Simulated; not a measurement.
# One crystal, many levels of theory: AsP (honeycomb bilayer)

What gap does each level of theory give for AsP (honeycomb bilayer), and in what time?

Calculated with an electronic-structure code; density functionals, hybrids and G0W0, plane waves, PAW.

### 1. Set-up

The cell holds 4 atoms: 2 P and 2 As. Cell: a = 3.440 Å, b = 3.440 Å, c = 34.200 Å, α = 90.0°, β = 90.0°, γ = 120.0°. Regions: layer 1 (PAs-hc), 2 atoms (1 P and 1 As); layer 2 (PAs-hc), 2 atoms (1 P and 1 As). Vacuum lies along c.

The structure was relaxed with PBE-D3(BJ). In the band run's own cell and settings the largest force is 0.11 eV/Å. The runs that relaxed it are not among those shown. The Coulomb interaction is cut off across the vacuum.

The logs state that the PAW files were generated under PBE.

### 2. PBE on the 6×6×1 mesh

Levels along a band path and on the mesh show where this functional puts the band edges.

This step: DFT, PBE, plane waves, PAW; PAW set soft_1.

Contents of input.yaml:

```yaml
crystal:
  lattice:
    - [3.4395743765, 0.0, 0.0]
    - [-1.7197871883, 2.9787587883, 0.0]
    - [0.0, 0.0, 34.2]
  atoms:
    - { symbol: P, position: [0.3333333333, 0.6666666667, 0.4578477812] }
    - { symbol: As, position: [0.6666666667, 0.3333333333, 0.4192466198] }
    - { symbol: P, position: [0.0, 0.0, 0.5807533802] }
    - { symbol: As, position: [0.6666666667, 0.3333333333, 0.5422745579] }
  periodic: [true, true, false]
kpoints:
  mp_grid: { grid: [6, 6, 1] }
  band_path:
    path:
      - [0, 0, 0]
      - [0.5, 0, 0]
      - [0.3333333333333, 0.3333333333333, 0]
      - [0, 0, 0]
    npoints: 10
hamiltonian:
  xc: pbe
  pseudopotentials: { kind: paw, paw: { folder: soft_1 } }
scf:
  occupations: { method: fermi_dirac, width: 0.02 }
  n_extra_bands: 5
output:
  eigenvalues: true
  forces: true
  stress: true
  write_density: true
  write_potential: true
  elf: true
  volumetric_format: npy
```

Launch:

```sh
$ dft run input.yaml --threads 4 --pin off --max-ram 17510MiB --backend cpu --events-out ev --progress --plain --runs-dir out
```

Numbers of over 12 decimals in the logs are rounded to 6 here.

What it wrote:

```text
scf.n_extra_bands = 5 over 20 filled bands (N_el = 40.0): the run solves 25 bands
Engine: dft, aarch64-unknown-linux-gnu
Pseudopotentials: kind: paw
Pseudopotential: P, paw, valence charge 5, recommended cutoff 420 eV (normal), soft_1/P.paw
Pseudopotential: As, paw, valence charge 15, recommended cutoff 420 eV (normal), soft_1/As.paw
Functional definition: PBE
  parameter kappa = 0.804
  parameter beta = 0.066725
  exchange = pbe_x(kappa = kappa, mu = beta*pi^2/3)
  correlation = pbe_c(beta = beta)
Crystal: 4 atoms, lattice volume = 350.402 Å³
Basis set: ecut = 420 eV, 6823 PW (Γ), exchange–correlation on 48×48×480 points (8 copies of the dense FFT grid, shifted against one another)
Bands: 25, of which v1, the nominal top of the filled ones, is band 20 counted from 1 (19 counted from 0)
Symmetry: 6 space group operations
Space group: P3m1 (ITA 156), of the structure as read, at distance tolerance 7.0e-5 Å
k-points: 7 of 36 (time reversal used)
Non-local potential: P, projectors of the file, l = 0: 2, l = 1: 2, l = 2: 1
Non-local potential: As, projectors of the file, l = 0: 2, l = 1: 2, l = 2: 3, l = 3: 1
PAW form: soft (Blöchl's): semilocal exchange-correlation on the pseudo side does not see the compensation charge
PAW one-centre angular grid: P, 110 points (default); XC on 64 Gauss nodes
PAW one-centre angular grid: As, 590 points (default); XC on 64 Gauss nodes
Initial density: superposition of atomic densities (neutral atoms: chi_scale 0, normalization atom)
Initial wavefunctions: pseudopotential atomic-orbital guess
Functional: x = pbe(κ = 0.804, μ = 0.219515), c = pbe(β = 0.066725)
SCF iter   1: F=—  HF=-11223.512535 eV  |F-HF|=—  |Δ(HF+E_count)|=         —  Δρ=1.66e-2  dr2=1.37e0  ethr=3.10e-3  ⟨swp⟩=14.4  Hψ=1305  notcnv=0
preconditioner: auto → Resta (q_TF=auto, 1.900 Å⁻¹)  ε∞=2.0  [insulator: Δε(μ)=0.839 eV  Ē_g=8.903 eV  σ=0.020 eV  W_gap=1.00  n_scr=20 (ndim 8)  ℏωp=8.9 eV  f_vac=0.716  D(μ)=0.00/eV (n_scr^D=0)  ε∞_Penn≈2.0  vacuum switching on, ρ_ref=5.7e-3 e/Å³]
SCF iter   2: F=—  HF=-11223.578851 eV  |F-HF|=—  |Δ(HF+E_count)|=   6.63e-2  Δρ=1.01e-2  dr2=3.94e0  ethr=3.10e-3  ⟨swp⟩=3.9  Hψ=319  notcnv=0  defer=6  recentre
preconditioner: auto → LDOS  [insulator: Δε(μ)=0.054 eV  Ē_g=8.718 eV  σ=0.020 eV  W_gap=0.59  n_scr=20 (ndim 8)  ℏωp=8.9 eV  f_vac=0.718  D(μ)=5.48/eV (n_scr^D=18)  ε∞_Penn≈2.0  β→1.0]
SCF iter   3: F=—  HF=-11223.379793 eV  |F-HF|=—  |Δ(HF+E_count)|=   1.99e-1  Δρ=1.02e-2  dr2=3.88e-1  ethr=3.10e-3  ⟨swp⟩=3.6  Hψ=336  notcnv=0  defer=4
SCF iter   4: F=—  HF=-11223.341350 eV  |F-HF|=—  |Δ(HF+E_count)|=   3.84e-2  Δρ=2.52e-3  dr2=1.72e-1  ethr=9.69e-4  ⟨swp⟩=3.1  Hψ=357  notcnv=0  defer=6
SCF iter   5: F=—  HF=-11223.318717 eV  |F-HF|=—  |Δ(HF+E_count)|=   2.26e-2  Δρ=9.47e-4  dr2=2.10e-2  ethr=4.30e-4  ⟨swp⟩=3.3  Hψ=287  notcnv=0  defer=6
SCF iter   6: F=—  HF=-11223.317783 eV  |F-HF|=—  |Δ(HF+E_count)|=   9.34e-4  Δρ=3.65e-4  dr2=3.73e-3  ethr=5.25e-5  ⟨swp⟩=3.0  Hψ=263  notcnv=0  defer=6
SCF iter   7: F=—  HF=-11223.317831 eV  |F-HF|=—  |Δ(HF+E_count)|=   4.81e-5  Δρ=8.77e-5  dr2=4.63e-5  ethr=9.33e-6  ⟨swp⟩=2.1  Hψ=244  notcnv=0  defer=6
SCF iter   8: F=—  HF=-11223.317869 eV  |F-HF|=—  |Δ(HF+E_count)|=   3.73e-5  Δρ=2.59e-5  dr2=2.87e-6  ethr=1.16e-7  ⟨swp⟩=3.1  Hψ=337  notcnv=0  defer=6
SCF iter   9: F=—  HF=-11223.317870 eV  |F-HF|=—  |Δ(HF+E_count)|=   1.48e-6  Δρ=6.89e-6  dr2=8.98e-7  ethr=7.18e-9  ⟨swp⟩=3.0  Hψ=355  notcnv=0  defer=6
SCF iter  10: F=-11223.317870 eV  HF=-11223.317870 eV  |F-HF|=1.41e-8  |Δ(HF+E_count)|=   1.63e-8  Δρ=2.40e-6  dr2=2.36e-8  ethr=2.50e-10  ⟨swp⟩=21.4  Hψ=1914  notcnv=0
SCF 1 converged in 10 iterations: F = -11223.317870 eV  dr2 = 2.36e-8
[...]
NSCF: frozen V_eff on 31 k-points
WARN: The input density's exchange-correlation potential varies sharply where the density is thin. Do not read a vacuum level from v_tot or v_xc, or from such a field of the output density. On a cell that repeats whose density bears no net charge and no dipole along the vacuum's axis use v_es (v_loc + v_h of the components); under efield.dipole_correction with no amplitude use v_es + v_field, which holds any external [...]
SCF converged after 10 iterations
Free energy (F): -11223.317870 eV
Harris-Foulkes:  -11223.317870 eV  (|F-HF|=1.41e-8)
Internal energy: -11223.317870 eV  (E = F + TS)
E sigma→0 (E₀):  -11223.317870 eV
Entropy (-TS):   -0.000000 eV (-0.000 meV/atom)
Fermi energy:    -4.657187 eV
--- Per-component energies (eV) ---
  E_band       = -1035.126631
  E_kinetic    = 327.764605
  E_local      = -89235.720492  (includes V_loc(G=0)·N_el)
  E_nonlocal   = -719.833895
  E_hartree    = 44549.838306
  E_xc         = -284.382116
  E_vxc        = -266.454608  (∫ρ·V_xc dr)
  E_paw        = -5143.492773  (= ΣΔE_a)
  E_vpaw       = -240.556740  (= ΣTr[D̂ρ^β])
  E_aug_tail   = -0.000012  (compensation charges beyond the density's cutoff)
  E_ewald      = 39282.508506
  E_smearing   = -0.000000  (= −TS)
  E_closure    = -0.000000  (closes the sum)
  Σ components = -11223.317870   (vs F -11223.317870, Δ=0.00e0)
--- Forces (eV/Å), atoms counted from 1 ---
  atom   1  P      0.00000000     0.00000000    -0.09970686
  atom   2  As    -0.00000000    -0.00000000    -0.06599681
  atom   3  P     -0.00000000    -0.00000000     0.05726616
  atom   4  As     0.00000000     0.00000000     0.10845130
  max |Σ_I F_I| component: 1.38e-5 eV/Å
--- 2D stress c σ (N/m, compression-positive) ---
        2.077110       0.000000       0.000000
        0.000000       2.077110       0.000000
        0.000000       0.000000       0.000000
  P = ½ c Tr σ = 2.0771 N/m
--- Band table (eV; the first three rows and the last of 7) ---
  k-point 0: bands = [... 16 lower, -6.0249, -5.5681, -5.5681, -5.0048, -3.1606, -2.4621 (-2.4621°), -2.2662, -2.2662, ... 1 higher]
  k-point 1: bands = [... 16 lower, -6.7504, -6.7285, -6.2840, -4.9849, -3.3659, -2.8278, -1.5628 (-1.5628°), -1.1327, ... 1 higher]
  k-point 2: bands = [... 16 lower, -7.6910, -7.2198, -6.7191, -6.0381, -4.3307, -3.3407, -1.9452, -1.2739, ... 1 higher]
  k-point 6: bands = [... 16 lower, -8.2840, -7.9944, -7.4240, -7.2123, -4.0476, -3.4212, -1.3440, -0.8656, ... 1 higher]
  ° read free of the cell's end (the report's vacuum.weakly_bound_levels)
```

Elapsed: 4.8 s, on 4 threads of Arm Neoverse V1, shared host; peak memory 0.6 GiB; 18 s of CPU time.

Numbers from this step:

- filled bands: 20
- gap: 0.5464 eV
- valence top at: k = (0.067, 0.067, 0.000)
- conduction bottom at: k = (0.350, 0.000, 0.000)
- least direct gap: 1.459 eV
- cell height: 34.2 Å
- thickness between outer atoms: 5.524 Å
- ionisation potential (top face): 5.372 eV
- electron affinity (top face): 4.825 eV

Over mesh and path the gap is 0.546 eV, from k = (0.067, 0.067, 0.000) to k = (0.350, 0.000, 0.000). The least direct gap found is 1.459 eV, at k = (0.250, 0.000, 0.000). The program's warnings for this run: xc potential rough in thin density.

### 3. PBE+SOC on the 6×6×1 mesh

This run has two-component orbitals with spin-orbit coupling.

This step: DFT, PBE with spin-orbit coupling, plane waves, PAW; PAW set soft_1.

Contents of input.yaml:

```yaml
crystal:
  lattice:
    - [3.4395743765, 0.0, 0.0]
    - [-1.7197871883, 2.9787587883, 0.0]
    - [0.0, 0.0, 34.2]
  atoms:
    - { symbol: P, position: [0.3333333333, 0.6666666667, 0.4578477812] }
    - { symbol: As, position: [0.6666666667, 0.3333333333, 0.4192466198] }
    - { symbol: P, position: [0.0, 0.0, 0.5807533802] }
    - { symbol: As, position: [0.6666666667, 0.3333333333, 0.5422745579] }
  periodic: [true, true, false]
kpoints:
  mp_grid: { grid: [6, 6, 1] }
  band_path:
    path:
      - [0.0, 0.0, 0.0]
      - [0.5, 0.0, 0.0]
      - [0.3333333333, 0.3333333333, 0.0]
      - [0.0666666667, 0.0666666667, 0.0]
      - [0.35, 0.0, 0.0]
      - [0.25, 0.0, 0.0]
    npoints: 1
hamiltonian:
  xc: pbe
  pseudopotentials: { kind: paw_fr, paw: { folder: soft_1 } }
scf:
  occupations: { method: fermi_dirac, width: 0.02 }
  n_extra_bands: 10
magnetization:
  noncollinear: true
  spin_orbit: true
output:
  eigenvalues: true
  forces: true
  stress: true
```

What it wrote:

```text
[...]
non-collinear run that drives no moment, with spin-orbit: no starting moment large enough to seed its density (crystal.atoms[].spin), no starting occupations that ask for one, no magnetisation constraint and no magnetic field, so the semilocal B_xc is pinned to zero
Crystal: 4 atoms, lattice volume = 350.402 Å³
Basis set: ecut = 420 eV, 6823 PW (Γ), exchange–correlation on 48×48×480 points (8 copies of the dense FFT grid, shifted against one another)
Bands: 50, of which v1, the nominal top of the filled ones, is band 40 counted from 1 (39 counted from 0)
Symmetry: 6 space group operations + 6 with time reversal
[...]
k-points: 7 of 36 (time reversal used)
Projection manifold: j_resolved (fully-relativistic pseudo-atomic orbitals)
[...]
atom   2  As    -0.00000000    -0.00000000    -0.06612927
  atom   3  P      0.00000000    -0.00000000     0.05749469
  atom   4  As     0.00000000     0.00000000     0.10818845
  max |Σ_I F_I| component: 1.44e-5 eV/Å
--- 2D stress c σ (N/m, compression-positive) ---
        2.081464       0.000000       0.000000
        0.000000       2.081464       0.000000
        0.000000       0.000000       0.000000
  P = ½ c Tr σ = 2.0815 N/m
--- Band table (eV; the first three rows and the last of 7) ---
  k-point 0: bands = [... 36 lower, -5.4994, -5.4994, -4.9965, -4.9965, -3.1631, -3.1631, -2.4716 (-2.4716°), -2.4716 (-2.4716°), ... 6 higher]
  k-point 1: bands = [... 36 lower, -6.2868, -6.2846, -5.0021, -4.9655, -3.3797, -3.3526, -2.8448, -2.8159, ... 6 higher]
  k-point 2: bands = [... 36 lower, -6.7348, -6.6968, -6.0631, -6.0108, -4.3484, -4.3111, -3.3609, -3.3224, ... 6 higher]
  k-point 6: bands = [... 36 lower, -7.4578, -7.3954, -7.2114, -7.2089, -4.0743, -4.0190, -3.4533, -3.3903, ... 6 higher]
  ° read free of the cell's end (the report's vacuum.weakly_bound_levels)
[key lines of the parts left out:]
SCF converged after 10 iterations
Magnetization: |M| = 0.0000 μB,  M = (+0.0000, +0.0000, +0.0000) μB
Free energy (F): -11223.577181 eV
Fermi energy:    -4.656333 eV
```

Elapsed: 18 s, on 4 threads; peak memory 1.6 GiB; 70 s of CPU time.

Numbers from this step:

* gap: 0.5173 eV
* valence top at: k = (0.067, 0.067, 0.000)
* conduction bottom at: k = (0.350, 0.000, 0.000)
* least direct gap: 1.420 eV
* cell height: 34.2 Å
* thickness between outer atoms: 5.524 Å
* ionisation potential (top face): 5.360 eV
* electron affinity (top face): 4.842 eV

Over mesh and listed points the gap is 0.517 eV, from k = (0.067, 0.067, 0.000) to k = (0.350, 0.000, 0.000). The least direct gap found is 1.420 eV, at k = (0.250, 0.000, 0.000). PBE+SOC against PBE: 0.517 − 0.546 = −0.029 eV, with the same mesh, set of files (read in its fully relativistic form for the spin-orbit run) and cutoff, and both edges at the same k points. The spin-orbit run sees mesh and listed points alone, so its gap is an upper bound: the coupling can move an edge off these points, the more so as this crystal has no centre of inversion, and the change over the zone, its sign included where it is small, is not known.

### 4. HSE06 on the 6×6×1 mesh

HSE06 mixes in a quarter of exact exchange at short range.

This step: DFT, HSE06, plane waves, PAW; PAW set soft_1.

input.yaml, the sections that differ from step 3:

```yaml
hamiltonian:
  xc: hse06
  pseudopotentials: { kind: paw, paw: { folder: soft_1 } }
scf:
  occupations: { method: fixed }
  n_extra_bands: 5
output:
  eigenvalues: true
# crystal, kpoints: as in step 3
# magnetization: removed
```

What it wrote:

```text
[...]
davidson cushion auto → on  (no smearing: the cushion is to keep the highest requested band from converging to the state above it; pin scf.eigensolver.cushion to override)
Crystal: 4 atoms, lattice volume = 350.402 Å³
Basis set: ecut = 420 eV, 6823 PW (Γ)
Bands: 25, of which v1, the nominal top of the filled ones, is band 20 counted from 1 (19 counted from 0)
Symmetry: 6 space group operations
[...]
k-points: 7 of 36 (time reversal used)
[...]
k-point 0: bands = [... 16 lower, -6.5223, -6.0309, -6.0309, -5.3728, -2.7672, -2.0507, -1.8997, -1.8997, ... 1 higher]
  k-point 1: bands = [... 16 lower, -7.3269, -7.3085, -6.8061, -5.3884, -3.0925, -2.5216, -1.1237, -0.7444, ... 1 higher]
  k-point 2: bands = [... 16 lower, -8.3518, -7.8434, -7.2954, -6.5355, -4.1506, -3.1109, -1.6304, -0.8838, ... 1 higher]
  k-point 6: bands = [... 16 lower, -9.0152, -8.7282, -8.1193, -7.8326, -3.8849, -3.1992, -0.9192, -0.4358, ... 1 higher]
  the weakly bound empty levels are not read free of the cell's end (exact_exchange)
[key lines of the parts left out:]
Free energy (F): -11226.426324 eV
Fermi energy:    -5.372788 eV
```

Run time: 1.8 min. Hardware: 4 threads; peak memory 4.5 GiB; 6.7 min of CPU time.

This step gave:

- gap: 1.113 eV
- valence top at: k = (0.067, 0.067, 0.000)
- conduction bottom at: k = (0.350, 0.000, 0.000)
- least direct gap: 2.102 eV
- ionisation potential (top face): 5.776 eV
- electron affinity (top face): 4.663 eV
- exact-exchange fraction: 0.25

Over mesh and listed points the gap is 1.113 eV, from k = (0.067, 0.067, 0.000) to k = (0.350, 0.000, 0.000). The least direct gap found is 2.102 eV, at k = (0.250, 0.000, 0.000). On the 6×6×1 mesh alone the same run gives 1.222 eV, so that mesh misses an edge of HSE06: 1.222 − 1.113 = +0.109 eV. HSE06 against PBE: 1.113 − 0.546 = +0.567 eV, with the same mesh, files and cutoff, and both edges at the same k points. The program's warnings for this run: metallic iterate.

### 5. G0W0@PBE, 6×6×1 mesh, 516 empty bands, screening to 75 eV, PAW set soft_1 files

G0W0 replaces the xc potential by a self-energy built once from the orbitals of the start. Levels are corrected in the window of bands that the input names, at points of the mesh.

This step: G0W0 on PBE, plane waves, PAW; PAW set soft_1.

Contents of input.yaml:

```yaml
crystal:
  lattice:
    - [3.4395743765, 0.0, 0.0]
    - [-1.7197871883, 2.9787587883, 0.0]
    - [0.0, 0.0, 34.2]
  atoms:
    - { symbol: P, position: [0.3333333333, 0.6666666667, 0.4578477812] }
    - { symbol: As, position: [0.6666666667, 0.3333333333, 0.4192466198] }
    - { symbol: P, position: [0.0, 0.0, 0.5807533802] }
    - { symbol: As, position: [0.6666666667, 0.3333333333, 0.5422745579] }
  periodic: [true, true, false]
kpoints:
  mp_grid: { grid: [6, 6, 1] }
hamiltonian:
  xc: pbe
  pseudopotentials: { kind: paw, paw: { folder: soft_1 } }
scf:
  occupations: { method: fixed }
  convergence: { dr2_threshold: 1.0e-10 }
gw:
  n_empty_bands: 516
  ecut_chi: 75.0
  qp_bands: [v2, c2]
  qp_kpoints: band_edges
  screening: { model: contour_deformation }
```

What it wrote:

```text
[...]
Crystal: 4 atoms, lattice volume = 350.402 Å³
Basis set: ecut = 420 eV, 6823 PW (Γ)
Bands: 24, of which v1, the nominal top of the filled ones, is band 20 counted from 1 (19 counted from 0)
Symmetry: 6 space group operations
[...]
k-points: 7 of 36 (time reversal used)
[...]
1    22     -2.8277    -8.9709    -3.7519   -13.1764  0.7357    -2.3725    -2.3742  root
[...]
6    19     -7.4239   -15.8194     2.2137   -13.1316  0.6875    -7.9039    -7.8979  root
     6    20     -7.2122   -16.1220     1.8431   -13.8243  0.7115    -7.6713    -7.6668  root
     6    21     -4.0475    -7.5516    -3.3793   -11.2211  0.7457    -3.7552    -3.7572  root
     6    22     -3.4210    -7.7292    -3.4907   -11.5488  0.7446    -3.0898    -3.0922  root
[key lines of the parts left out:]
SCF converged after 15 iterations
Free energy (F): -11223.317946 eV
Fermi energy:    -4.984725 eV
```

Elapsed: 6.6 min, on 4 threads; peak memory 5.6 GiB.

This step gave:

| Item | Value |
| --- | --- |
| bands summed | 536 |
| plane waves in the screening matrix | 559 |
| G0W0 gap over the corrected points | 1.420 eV |
| k of the valence top | 0, 0.1667, 0 |
| k of the conduction bottom | 0, 0.3333, 0 |
| starting gap on the mesh | 0.6541 eV |
| Z at the valence top | 0.7334 |
| Z at the conduction bottom | 0.7519 |
| least direct G0W0 gap over the corrected points | 2.485 eV |

Over 6 of 7 irreducible mesh points the G0W0 gap is 1.420 eV, from k = (0.000, 0.167, 0.000) to k = (0.000, 0.333, 0.000). The PBE gap of this run on the mesh is 0.654 eV. The two states that bound the G0W0 gap lie that far apart at the start, so the correction of the gap is 1.420 − 0.654 = +0.766 eV.

(Continued in part 2 of 2.)

[Paths, hosts, dates, memory and timing lines, banners, echoed tables and standing remarks are left out of the program output.]

[Logs are printed without paths, hosts, clocks, repeated set-up lines and the standing remarks that a program may print on its own settings, such as how far it seeks lower states.]

[Runs of the session that timed out or met a known fault of the program may be left out.]

[Cells called generated may have been cut or substituted from an entry of the Crystallography Open Database or the Materials Project.]

[Hosts, paths, dates, database ids (printed as entryN), source tags and the programs' standing remarks are cut or masked in the printed files.]
